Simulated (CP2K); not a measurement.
# Inner-shell spectrum of sulfolane, part 2 of 2

Wanted: line positions and strengths at the C K edge of sulfolane.

CP2K 2026.2; core excitations of sulfolane by linear-response TDDFT with core-valence separation.

So far. Step 2 (Relaxing the start structure): The optimisation converged. Bond lengths (Å): O1–S2 1.460, S2–O3 1.460, S2–C4 1.831, S2–C7 1.828, C4–C5 1.531, C5–C6 1.543, C6–C7 1.531, C–H 1.095 to 1.100. Step 4 (GW2X correction, C K edge): Against PBEh(45%) in aug-cc-pVDZ, the leading lines move by +5.60 eV (C4, to 289.94) and +5.92 eV (C5, to 290.26).

**5. Another functional, C K edge**

Level of this step: core excitations by linear-response TDDFT with core-valence separation, all-electron GAPW, BHandHLYP (CP2K).

Changed: functional from PBEh(45%) to BHandHLYP.

Contents of run.inp:

```
&GLOBAL
  PROJECT mol
  RUN_TYPE ENERGY
  PRINT_LEVEL LOW
  PREFERRED_DIAG_LIBRARY SCALAPACK
&END GLOBAL
&FORCE_EVAL
  &DFT
    BASIS_SET_FILE_NAME EMSL_BASIS_SETS
    POTENTIAL_FILE_NAME POTENTIAL
    AUTO_BASIS RI_XAS MEDIUM
    CHARGE 0
    &MGRID
      CUTOFF 300
      REL_CUTOFF 50
      NGRIDS 5
    &END MGRID
    &QS
      METHOD GAPW
    &END QS
    &POISSON
      PERIODIC NONE
      PSOLVER WAVELET
    &END POISSON
    &SCF
      SCF_GUESS ATOMIC
      EPS_SCF 1.0E-07
      MAX_SCF 60
    &END SCF
    &XC
      &XC_FUNCTIONAL
        &HYB_GGA_XC_BHANDHLYP
        &END HYB_GGA_XC_BHANDHLYP
      &END XC_FUNCTIONAL
      &HF
        FRACTION 0.5
        &MEMORY
          MAX_MEMORY 6000
        &END MEMORY
      &END HF
    &END XC
    &XAS_TDP
      &DONOR_STATES
        DEFINE_EXCITED BY_INDEX
        ATOM_LIST 4 5
        STATE_TYPES 1s 1s
        N_SEARCH 11
        LOCALIZE
      &END DONOR_STATES
      TAMM_DANCOFF T
      N_EXCITED 30
      GRID C 150 200
      &KERNEL
        RI_REGION 3
        &XC_FUNCTIONAL
          &HYB_GGA_XC_BHANDHLYP
          &END HYB_GGA_XC_BHANDHLYP
        &END XC_FUNCTIONAL
        &EXACT_EXCHANGE
          FRACTION 0.5
        &END EXACT_EXCHANGE
      &END KERNEL
    &END XAS_TDP
    &LOCALIZE
    &END LOCALIZE
  &END DFT
  &SUBSYS
    &CELL
      ABC 13 13 13
      PERIODIC NONE
    &END CELL
    &TOPOLOGY
      &CENTER_COORDINATES
      &END CENTER_COORDINATES
    &END TOPOLOGY
    &COORD
      O     2.191699    1.223979   -0.501238
      S     1.182552    0.796742    0.462967
      O     1.311422    1.134954    1.876906
      C    -0.481888    1.290589   -0.118267
      C    -1.077908    0.032439   -0.754560
      C    -0.602459   -1.164607    0.095090
      C     0.907837   -1.001873    0.284168
      H    -1.033624    1.606537    0.776044
      H    -0.353967    2.137009   -0.800770
      H    -2.173436    0.090390   -0.795420
      H    -0.715410   -0.074633   -1.787346
      H    -0.839196   -2.123029   -0.385406
      H    -1.106906   -1.153500    1.072269
      H     1.315764   -1.484746    1.178186
      H     1.475521   -1.310251   -0.602623
    &END COORD
    &KIND O
      BASIS_SET aug-cc-pVDZ
      POTENTIAL ALL
    &END KIND
    &KIND S
      BASIS_SET aug-cc-pVDZ
      POTENTIAL ALL
    &END KIND
    &KIND C
      BASIS_SET aug-cc-pVDZ
      POTENTIAL ALL
    &END KIND
    &KIND H
      BASIS_SET aug-cc-pVDZ
      POTENTIAL ALL
    &END KIND
  &END SUBSYS
&END FORCE_EVAL
```

On the command line:

```
> OMP_NUM_THREADS=4 cp2k.psmp -i run.inp -o run.out
```

Numbers of over 12 decimals in the logs are rounded to 6 here.

The log of the run:

```text
 [... SCF ...]
 Total energy:                                              -705.673949
 [...]
  # Start of calculations for donor state of type 1s for atom   4 of kind C
    The following localized MO(s) have been associated with the donor state(s)
    based on the overlap with the components of a minimal STO basis:
                                             Spin   MO index     overlap(sum)
                                                1          4          0.99127
[...]
Mulliken population analysis retricted to the associated MO(s) yields:
                                                  Spin  MO index     charge
                                                     1         6      0.990
    Calculations done:
    First singlet XAS excitation energy (eV):                286.074085
  !===========================================================================!
  !     End of TDDFPT driven X-rays absorption spectroscopy calculations      !
  !===========================================================================!
 ENERGY| Total FORCE_EVAL ( QS ) energy [hartree]           -705.673949
```

Elapsed: 1.8 min, on 4 threads of Arm Neoverse V1, shared host; peak memory 3.1 GiB.

Against PBEh(45%) in aug-cc-pVDZ, the leading lines move by +1.98 eV (C4, to 286.32) and +1.73 eV (C5, to 286.07); the strength of C4's goes from 0.0520 to 0.0561.

**6. Another basis, C K edge**

Changed: basis from aug-cc-pVDZ to pc-2.

Contents of run.inp:

```
&GLOBAL
  PROJECT mol
  RUN_TYPE ENERGY
  PRINT_LEVEL LOW
  PREFERRED_DIAG_LIBRARY SCALAPACK
&END GLOBAL
&FORCE_EVAL
  &DFT
    BASIS_SET_FILE_NAME EMSL_BASIS_SETS
    POTENTIAL_FILE_NAME POTENTIAL
    AUTO_BASIS RI_XAS MEDIUM
    CHARGE 0
    &MGRID
      CUTOFF 300
      REL_CUTOFF 50
      NGRIDS 5
    &END MGRID
    &QS
      METHOD GAPW
    &END QS
    &POISSON
      PERIODIC NONE
      PSOLVER WAVELET
    &END POISSON
    &SCF
      SCF_GUESS ATOMIC
      EPS_SCF 1.0E-07
      MAX_SCF 60
    &END SCF
    &XC
      &XC_FUNCTIONAL
        &HYB_GGA_XC_PBEH
          _BETA 0.45
        &END HYB_GGA_XC_PBEH
      &END XC_FUNCTIONAL
      &HF
        FRACTION 0.45
        &MEMORY
          MAX_MEMORY 6000
        &END MEMORY
      &END HF
    &END XC
    &XAS_TDP
      &DONOR_STATES
        DEFINE_EXCITED BY_INDEX
        ATOM_LIST 4 5
        STATE_TYPES 1s 1s
        N_SEARCH 11
        LOCALIZE
      &END DONOR_STATES
      TAMM_DANCOFF T
      N_EXCITED 30
      GRID C 150 200
      &KERNEL
        RI_REGION 3
        &XC_FUNCTIONAL
          &HYB_GGA_XC_PBEH
            _BETA 0.45
          &END HYB_GGA_XC_PBEH
        &END XC_FUNCTIONAL
        &EXACT_EXCHANGE
          FRACTION 0.45
        &END EXACT_EXCHANGE
      &END KERNEL
    &END XAS_TDP
    &LOCALIZE
    &END LOCALIZE
  &END DFT
  &SUBSYS
    &CELL
      ABC 13 13 13
      PERIODIC NONE
    &END CELL
    &TOPOLOGY
      &CENTER_COORDINATES
      &END CENTER_COORDINATES
    &END TOPOLOGY
    &COORD
      O     2.191699    1.223979   -0.501238
      S     1.182552    0.796742    0.462967
      O     1.311422    1.134954    1.876906
      C    -0.481888    1.290589   -0.118267
      C    -1.077908    0.032439   -0.754560
      C    -0.602459   -1.164607    0.095090
      C     0.907837   -1.001873    0.284168
      H    -1.033624    1.606537    0.776044
      H    -0.353967    2.137009   -0.800770
      H    -2.173436    0.090390   -0.795420
      H    -0.715410   -0.074633   -1.787346
      H    -0.839196   -2.123029   -0.385406
      H    -1.106906   -1.153500    1.072269
      H     1.315764   -1.484746    1.178186
      H     1.475521   -1.310251   -0.602623
    &END COORD
    &KIND O
      BASIS_SET pc-2
      POTENTIAL ALL
    &END KIND
    &KIND S
      BASIS_SET pc-2
      POTENTIAL ALL
    &END KIND
    &KIND C
      BASIS_SET pc-2
      POTENTIAL ALL
    &END KIND
    &KIND H
      BASIS_SET pc-2
      POTENTIAL ALL
    &END KIND
  &END SUBSYS
&END FORCE_EVAL
```

The log of the run:

```text
 [... SCF ...]
 Total energy:                                              -705.571076
 [...]
  # Start of calculations for donor state of type 1s for atom   4 of kind C
    The following localized MO(s) have been associated with the donor state(s)
    based on the overlap with the components of a minimal STO basis:
                                             Spin   MO index     overlap(sum)
                                                1          4          0.99842
[...]
Mulliken population analysis retricted to the associated MO(s) yields:
                                                  Spin  MO index     charge
                                                     1         6      0.999
    Calculations done:
    First singlet XAS excitation energy (eV):                284.314179
  !===========================================================================!
  !     End of TDDFPT driven X-rays absorption spectroscopy calculations      !
  !===========================================================================!
 ENERGY| Total FORCE_EVAL ( QS ) energy [hartree]           -705.571076
```

It took 2 min on 4 threads; peak memory 5.9 GiB.

Against PBEh(45%) in aug-cc-pVDZ, the leading lines move by -0.13 eV (C4, to 284.21) and -0.03 eV (C5, to 284.31). The next line of C4 over the strength cut lies 0.54 eV higher, against 0.47.

```tsv
atom	energy (eV)	states	strength, one atom
C4 (bonded to C, S and 2 H), 2 alike	284.21	1	0.0540
	284.75	1	0.0105
	284.92	1	0.0187
	286.38	1	0.0042
C5 (bonded to 2 C and 2 H), 2 alike	284.31	1	0.0123
	284.69	1	0.0241
	285.38	1	0.0267
	285.89	1	0.0074
```

**7. Full TDDFT, C K edge**

Changed: the Tamm–Dancoff approximation dropped. The orbitals of the earlier run with this functional and basis are copied in, so most of the SCF is skipped.

Contents of run.inp:

```
&GLOBAL
  PROJECT mol
  RUN_TYPE ENERGY
  PRINT_LEVEL LOW
  PREFERRED_DIAG_LIBRARY SCALAPACK
&END GLOBAL
&FORCE_EVAL
  &DFT
    BASIS_SET_FILE_NAME EMSL_BASIS_SETS
    POTENTIAL_FILE_NAME POTENTIAL
    AUTO_BASIS RI_XAS MEDIUM
    CHARGE 0
    &MGRID
      CUTOFF 300
      REL_CUTOFF 50
      NGRIDS 5
    &END MGRID
    &QS
      METHOD GAPW
    &END QS
    &POISSON
      PERIODIC NONE
      PSOLVER WAVELET
    &END POISSON
    &SCF
      SCF_GUESS RESTART
      EPS_SCF 1.0E-07
      MAX_SCF 60
    &END SCF
    &XC
      &XC_FUNCTIONAL
        &HYB_GGA_XC_PBEH
          _BETA 0.45
        &END HYB_GGA_XC_PBEH
      &END XC_FUNCTIONAL
      &HF
        FRACTION 0.45
        &MEMORY
          MAX_MEMORY 6000
        &END MEMORY
      &END HF
    &END XC
    &XAS_TDP
      &DONOR_STATES
        DEFINE_EXCITED BY_INDEX
        ATOM_LIST 4 5
        STATE_TYPES 1s 1s
        N_SEARCH 11
        LOCALIZE
      &END DONOR_STATES
      TAMM_DANCOFF F
      N_EXCITED 30
      GRID C 150 200
      &KERNEL
        RI_REGION 3
        &XC_FUNCTIONAL
          &HYB_GGA_XC_PBEH
            _BETA 0.45
          &END HYB_GGA_XC_PBEH
        &END XC_FUNCTIONAL
        &EXACT_EXCHANGE
          FRACTION 0.45
        &END EXACT_EXCHANGE
      &END KERNEL
    &END XAS_TDP
    &LOCALIZE
    &END LOCALIZE
  &END DFT
  &SUBSYS
    &CELL
      ABC 13 13 13
      PERIODIC NONE
    &END CELL
    &TOPOLOGY
      &CENTER_COORDINATES
      &END CENTER_COORDINATES
    &END TOPOLOGY
    &COORD
      O     2.191699    1.223979   -0.501238
      S     1.182552    0.796742    0.462967
      O     1.311422    1.134954    1.876906
      C    -0.481888    1.290589   -0.118267
      C    -1.077908    0.032439   -0.754560
      C    -0.602459   -1.164607    0.095090
      C     0.907837   -1.001873    0.284168
      H    -1.033624    1.606537    0.776044
      H    -0.353967    2.137009   -0.800770
      H    -2.173436    0.090390   -0.795420
      H    -0.715410   -0.074633   -1.787346
      H    -0.839196   -2.123029   -0.385406
      H    -1.106906   -1.153500    1.072269
      H     1.315764   -1.484746    1.178186
      H     1.475521   -1.310251   -0.602623
    &END COORD
    &KIND O
      BASIS_SET aug-cc-pVDZ
      POTENTIAL ALL
    &END KIND
    &KIND S
      BASIS_SET aug-cc-pVDZ
      POTENTIAL ALL
    &END KIND
    &KIND C
      BASIS_SET aug-cc-pVDZ
      POTENTIAL ALL
    &END KIND
    &KIND H
      BASIS_SET aug-cc-pVDZ
      POTENTIAL ALL
    &END KIND
  &END SUBSYS
&END FORCE_EVAL
```

The log of the run:

```text
 [... SCF ...]
 Total energy:                                              -705.434737
 [...]
  # Start of calculations for donor state of type 1s for atom   4 of kind C
    The following localized MO(s) have been associated with the donor state(s)
    based on the overlap with the components of a minimal STO basis:
                                             Spin   MO index     overlap(sum)
                                                1          4          0.99145
[...]
Mulliken population analysis retricted to the associated MO(s) yields:
                                                  Spin  MO index     charge
                                                     1         6      0.990
    Calculations done:
    First singlet XAS excitation energy (eV):                284.336448
  !===========================================================================!
  !     End of TDDFPT driven X-rays absorption spectroscopy calculations      !
  !===========================================================================!
 ENERGY| Total FORCE_EVAL ( QS ) energy [hartree]           -705.434737
```

It took 31 s on 4 threads; peak memory 3 GiB.

Against PBEh(45%) in aug-cc-pVDZ, the leading lines stay where they were.

**8. Scalar relativity, C K edge**

Changed: relativity from none to ZORA.

Contents of run.inp:

```
&GLOBAL
  PROJECT mol
  RUN_TYPE ENERGY
  PRINT_LEVEL LOW
  PREFERRED_DIAG_LIBRARY SCALAPACK
&END GLOBAL
&FORCE_EVAL
  &DFT
    BASIS_SET_FILE_NAME EMSL_BASIS_SETS
    POTENTIAL_FILE_NAME POTENTIAL
    AUTO_BASIS RI_XAS MEDIUM
    CHARGE 0
    &MGRID
      CUTOFF 300
      REL_CUTOFF 50
      NGRIDS 5
    &END MGRID
    &QS
      METHOD GAPW
    &END QS
    &POISSON
      PERIODIC NONE
      PSOLVER WAVELET
    &END POISSON
    &SCF
      SCF_GUESS ATOMIC
      EPS_SCF 1.0E-07
      MAX_SCF 60
    &END SCF
    &RELATIVISTIC
      METHOD ZORA
      ZORA_TYPE MP
      TRANSFORMATION ATOM
    &END RELATIVISTIC
    &XC
      &XC_FUNCTIONAL
        &HYB_GGA_XC_PBEH
          _BETA 0.45
        &END HYB_GGA_XC_PBEH
      &END XC_FUNCTIONAL
      &HF
        FRACTION 0.45
        &MEMORY
          MAX_MEMORY 6000
        &END MEMORY
      &END HF
    &END XC
    &XAS_TDP
      &DONOR_STATES
        DEFINE_EXCITED BY_INDEX
        ATOM_LIST 4 5
        STATE_TYPES 1s 1s
        N_SEARCH 11
        LOCALIZE
      &END DONOR_STATES
      TAMM_DANCOFF T
      N_EXCITED 30
      GRID C 150 200
      &KERNEL
        RI_REGION 3
        &XC_FUNCTIONAL
          &HYB_GGA_XC_PBEH
            _BETA 0.45
          &END HYB_GGA_XC_PBEH
        &END XC_FUNCTIONAL
        &EXACT_EXCHANGE
          FRACTION 0.45
        &END EXACT_EXCHANGE
      &END KERNEL
    &END XAS_TDP
    &LOCALIZE
    &END LOCALIZE
  &END DFT
  &SUBSYS
    &CELL
      ABC 13 13 13
      PERIODIC NONE
    &END CELL
    &TOPOLOGY
      &CENTER_COORDINATES
      &END CENTER_COORDINATES
    &END TOPOLOGY
    &COORD
      O     2.191699    1.223979   -0.501238
      S     1.182552    0.796742    0.462967
      O     1.311422    1.134954    1.876906
      C    -0.481888    1.290589   -0.118267
      C    -1.077908    0.032439   -0.754560
      C    -0.602459   -1.164607    0.095090
      C     0.907837   -1.001873    0.284168
      H    -1.033624    1.606537    0.776044
      H    -0.353967    2.137009   -0.800770
      H    -2.173436    0.090390   -0.795420
      H    -0.715410   -0.074633   -1.787346
      H    -0.839196   -2.123029   -0.385406
      H    -1.106906   -1.153500    1.072269
      H     1.315764   -1.484746    1.178186
      H     1.475521   -1.310251   -0.602623
    &END COORD
    &KIND O
      BASIS_SET aug-cc-pVDZ
      POTENTIAL ALL
    &END KIND
    &KIND S
      BASIS_SET aug-cc-pVDZ
      POTENTIAL ALL
    &END KIND
    &KIND C
      BASIS_SET aug-cc-pVDZ
      POTENTIAL ALL
    &END KIND
    &KIND H
      BASIS_SET aug-cc-pVDZ
      POTENTIAL ALL
    &END KIND
  &END SUBSYS
&END FORCE_EVAL
```

The log of the run:

```text
 [... SCF ...]
 Total energy:                                              -707.191813
 [...]
  # Start of calculations for donor state of type 1s for atom   4 of kind C
    The following localized MO(s) have been associated with the donor state(s)
    based on the overlap with the components of a minimal STO basis:
                                             Spin   MO index     overlap(sum)
                                                1          4          0.98698
[...]
Mulliken population analysis retricted to the associated MO(s) yields:
                                                  Spin  MO index     charge
                                                     1         6      0.985
    Calculations done:
    First singlet XAS excitation energy (eV):                284.635871
  !===========================================================================!
  !     End of TDDFPT driven X-rays absorption spectroscopy calculations      !
  !===========================================================================!
 ENERGY| Total FORCE_EVAL ( QS ) energy [hartree]           -707.191813
```

It took 75 s on 4 threads; peak memory 3.1 GiB.

Against PBEh(45%) in aug-cc-pVDZ, the leading lines move by +0.29 eV (C4, to 284.63) and +0.30 eV (C5, to 284.64).

**9. The C K edge level by level**

```tsv
level	exact exchange (%)	C4 (eV)	C5 (eV)
PBEh(45%)	45	284.34	284.34
BHandHLYP	50	286.32	286.07
PBEh(45%) + GW2X	45	289.94	290.26
```

Leading lines.

**10. What came out**

```json
{
  "C 1s ionisation energy, PBEh(45%) + GW2X": "C4 292.72 and C5 292.78 eV",
  "C K edge, leading lines, PBEh(45%) + GW2X": "C4 289.94 eV and C5 290.26 eV"
}
```

**Reading.** ZORA raises the C K line by 0.29 eV in this basis. At the C K edge the leading line of C4 moves from 284.3 eV (PBEh(45%)) to 286.3 eV (BHandHLYP); with GW2X it lies at 289.9 eV (PBEh(45%)). At PBEh(45%) + GW2X the leading lines run from C4 (bonded to C, S and 2 H) to C5 (bonded to 2 C and 2 H) over 0.32 eV. Lines are vertical, at one geometry, with no vibrational structure. GW2X ionisation energies and lines can be off by 1 to 2 eV either way, and a good line position may hide errors that cancel. These values hold no scalar relativity, about 0.1 eV for C 1s. Rydberg lines, and the discretised continuum above threshold, depend on the basis and the box.

[Banner, clock and machine lines of the logs are left out without a mark of their own.]

[Logs are printed without paths, hosts, clocks, repeated set-up lines and the standing remarks that a program may print on its own settings, such as how far it seeks lower states.]

[Hosts, paths, dates, database ids (printed as entryN), source tags and the programs' standing remarks are cut or masked in the printed files.]
